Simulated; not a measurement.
# Simulated STM of Y2CO2 MXene, 3 layers, AB, part 2 of 2

Wanted: filled- and empty-state images of Y2CO2 MXene, 3 layers, AB.

Plane-wave DFT, LDA, built-in PAW (the session's first sound run).

So far. Step 2 (Relaxing the slab): The lattice constant a goes from 3.478 to 3.474 Å.

**3. Images and spectra (continued)**

Projected DOS per atom over height of the atomic layer and energy from the Fermi level. Layers: O Y C Y O O Y C Y O O Y C Y O from below.

Ten even steps from '0' (0.00 states/eV) to '9' (3.74 states/eV), each cell a mean:
```
000000000000000
000000000000000
000000000000000
000000000000000
000000000000000
000000000000000
000000000000000
001000010000100
002000020000200
007000070000700
006000060000600
002000020000200
103011030110301
000000000000000
400044000550003
921299211882129
610156101551026
520266202662025
210122101221012
000000000000000
000000000000000
000000000000000
```
Columns: height of the atomic layer (Å) from 8.5 to 29.3 (not evenly spaced); rows upwards: energy from the Fermi level (eV) from -4.97 to 3.92.

Band density in the ca plane at fractional y = 0.667, with atoms of O and Y and C within 0.2 Å of it.

Ten steps, logarithmic in the rise over the least value, from '0' (0.01 × 1e-1 Å⁻³) to '9' (8.66 × 1e-1 Å⁻³), each cell a mean:
```
45544311111000000111112333321111100000000134
55554321111000001111101233210111110000000134
44444311000000000001123444432111100000000123
33433211110000000001235566553210000001221112
22332133321000000001346788764310000013554201
12221232321000000001357999975320000025777300
12222233321000000001357899875310000024666300
23332222210000000001245677654210000012333111
34443211000000000000124455442100000000111123
```
Columns run along c (16.0 Å, from fractional 0.27 to 0.70 of the cell), rows up along a (3.5 Å). Atoms in or near the plane, at fractional coordinates: Y at (0.34, 0.33), C at (0.51, 0.33), O at (0.65, 0.33).

Band density in the ca plane at fractional y = 0.667, with atoms of O and Y and C within 0.2 Å of it.

Ten steps, logarithmic in the rise over the least value, from '0' (0.01 × 1e-1 Å⁻³) to '9' (9.88 × 1e-1 Å⁻³), each cell a mean:
```
55554311111000001111112344321111110000000134
55554321111000001112102333320121110000000134
45554311001000001101123444432111110000001123
34443212110000000001235666653210000012222112
23332233321000000001346788764310000024555311
12332233431000000001357999975310000136888410
23332233431000000001356899865310000135777411
33443223211000000001245677654210000013333212
44443211100000000001124555542110000001111123
```
Columns run along c (16.0 Å, from fractional 0.27 to 0.70 of the cell), rows up along a (3.5 Å). Atoms in or near the plane, at fractional coordinates: Y at (0.34, 0.33), C at (0.51, 0.33), O at (0.65, 0.33).

Band density in the ca plane at fractional y = 0.667, with atoms of O and Y and C within 0.2 Å of it.

Ten steps, logarithmic in the rise over the least value, from '0' (0.0 Å⁻³) to '9' (2.4 Å⁻³), each cell a mean:
```
34433222232100012332212223221223321000111123
34443222332100012333211222211233321000001123
33333212222100012222112333321122221001221122
23332222111000001111123455432111110013444322
22222233321000000001234677643210000135787432
12221233321000000001235788753210000147999632
12222233321000000001235777753210000136998532
22222232211000000111124566543111100024565422
23332211221100001221123344332112210012332222
```
Columns run along c (16.0 Å, from fractional 0.27 to 0.70 of the cell), rows up along a (3.5 Å). Atoms in or near the plane, at fractional coordinates: Y at (0.34, 0.33), C at (0.51, 0.33), O at (0.65, 0.33).

By hand: a state at energy E under a flat barrier decays with κ = 0.512 √(barrier in eV) Å⁻¹. For the window at +1 V the mean barrier is 6.00 − (+0.50) = 5.50 eV, so κ = 1.20 Å⁻¹ for states at the zone centre; the fit gives 1.28 Å⁻¹. It is larger, as for states with momentum along the surface, which decay faster.

Over the biases and setpoints the corrugation runs from 0.043 to 0.43 Å.

**4. Varying the input**

A run with a changed input: it repeats the earlier run that gave the images with kpoints.mp_grid.grid from [18, 18, 1] to [5, 5, 1]; its output block differs too.

input.yaml reads:

```yaml
crystal:
  lattice:
    - [3.4744115009, 0.0, 0.0]
    - [-1.7372057505, 3.008928623, 0.0]
    - [0.0, 0.0, 37.7519880466]
  atoms:
    - { symbol: O, position: [0.3333333333, 0.6666666667, 0.2251537055] }
    - { symbol: "Y", position: [0.6666666667, 0.3333333333, 0.244529138] }
    - { symbol: C, position: [0.0, 0.0, 0.2898588307] }
    - { symbol: "Y", position: [0.3333333333, 0.6666666667, 0.3351113245] }
    - { symbol: O, position: [0.6666666667, 0.3333333333, 0.3545037998] }
    - { symbol: O, position: [0.6666666667, 0.3333333333, 0.4431553075] }
    - { symbol: "Y", position: [0.0, 0.0, 0.4625333254] }
    - { symbol: C, position: [0.3333333333, 0.6666666667, 0.507796359] }
    - { symbol: "Y", position: [0.6666666667, 0.3333333333, 0.5529535206] }
    - { symbol: O, position: [0.0, 0.0, 0.5724455264] }
    - { symbol: O, position: [0.3333333333, 0.6666666667, 0.6455041561] }
    - { symbol: "Y", position: [0.6666666667, 0.3333333333, 0.665001911] }
    - { symbol: C, position: [0.0, 0.0, 0.7101475007] }
    - { symbol: "Y", position: [0.3333333333, 0.6666666667, 0.7554674719] }
    - { symbol: O, position: [0.6666666667, 0.3333333333, 0.7748462945] }
kpoints:
  mp_grid: { grid: [5, 5, 1] }
hamiltonian:
  xc: lda
scf:
  occupations: { method: fermi_dirac, width: 0.05 }
  convergence: { dr2_threshold: 1.0e-09 }
  n_extra_bands: 24
efield:
  axis: 3
  dipole_correction: true
  ramp_position: 0.97
  ramp_width: 0.06
output:
  band_densities: [{ e_range: [-1.5, 0] }, { e_range: [0, 1.5] }]
  write_potential: true
  write_density: true
  volumetric_format: npy
```

Launch:

```sh
$ dft run input.yaml --threads 4 --pin off --max-ram 6144MiB --backend cpu --events-out ev --progress --plain --runs-dir out
```

It took 5.8 s on 4 threads of Arm Neoverse V2, shared host; peak memory 0.91 GiB; 22 s of CPU time.

```csv
quantity,this run,earlier run,difference
"work function, upper face (eV)",6.017,5.996,0.021
dipole along the normal (e·Å),1.35e-4,2.61e-4,-1.3e-4
decay constant at -1.5 V (Å⁻¹),1.415,1.422,-0.0070
"corrugation at -1.5 V, setpoint from 3 Å (Å)",0.3654,0.3839,-0.019
decay constant at +1.5 V (Å⁻¹),1.303,1.278,0.025
"corrugation at +1.5 V, setpoint from 3 Å (Å)",0.2878,0.2389,0.049
```

What moves beyond 0.01 in its unit (for the dipole 0.5 % and 5e-5 e·Å, for corrugations under 0.1 Å a tenth of their size): corrugation at +1.5 V, setpoint from 3 Å (+0.049 Å), dipole along the normal (-0.000126 e·Å), decay constant at +1.5 V (+0.0248 Å⁻¹), work function, upper face (+0.0208 eV) and corrugation at -1.5 V, setpoint from 3 Å (-0.0185 Å).

The change shows in the results, which are not taken further.

**5. Summary of results**

* work function: 6.00 eV
* filled states, sample bias -1 V, setpoint the mean density at 3 Å: corrugation 0.26 Å, highest over O
* filled states, sample bias -1 V, setpoint the mean density at 5 Å: corrugation 0.053 Å, highest over O
* filled states, sample bias -1.5 V, setpoint the mean density at 3 Å: corrugation 0.38 Å, highest over O
* filled states, sample bias -1.5 V, setpoint the mean density at 5 Å: corrugation 0.094 Å, highest over O
* filled states, sample bias -2.5 V, setpoint the mean density at 3 Å: corrugation 0.43 Å, highest over O
* filled states, sample bias -2.5 V, setpoint the mean density at 5 Å: corrugation 0.12 Å, highest over O
* empty states, sample bias +1 V, setpoint the mean density at 3 Å: corrugation 0.24 Å, highest over O
* empty states, sample bias +1 V, setpoint the mean density at 5 Å: corrugation 0.043 Å, highest over O
* empty states, sample bias +1.5 V, setpoint the mean density at 3 Å: corrugation 0.24 Å, highest over O
* empty states, sample bias +1.5 V, setpoint the mean density at 5 Å: corrugation 0.043 Å, highest over O
* empty states, sample bias +2.5 V, setpoint the mean density at 3 Å: corrugation 0.24 Å, highest over O
* empty states, sample bias +2.5 V, setpoint the mean density at 5 Å: corrugation 0.043 Å, highest over O

What this shows: The bright spots lie over O in the filled states and over O in the empty states, with corrugations from 0.043 to 0.43 Å. Between 3 and 5 Å the density falls as exp(−2κz) with κ from 1.28 to 1.52 Å⁻¹, so the current drops by a factor of 13 to 21 per ångström. The Tersoff-Hamann model takes an s-wave tip and leaves out forces between tip and sample. The main runs have no spin polarisation; a magnetic state could lie lower and would change these results. Spin-orbit coupling is left out. The MXene's terminations sit over the metal atoms of its far layer; the site over carbon or nitrogen, which some compounds prefer, was not run.

[Logs are printed without paths, hosts, clocks, repeated set-up lines and the standing remarks that a program may print on its own settings, such as how far it seeks lower states.]

[Hosts, paths, dates, database ids (printed as entryN), source tags and the programs' standing remarks are cut or masked in the printed files.]
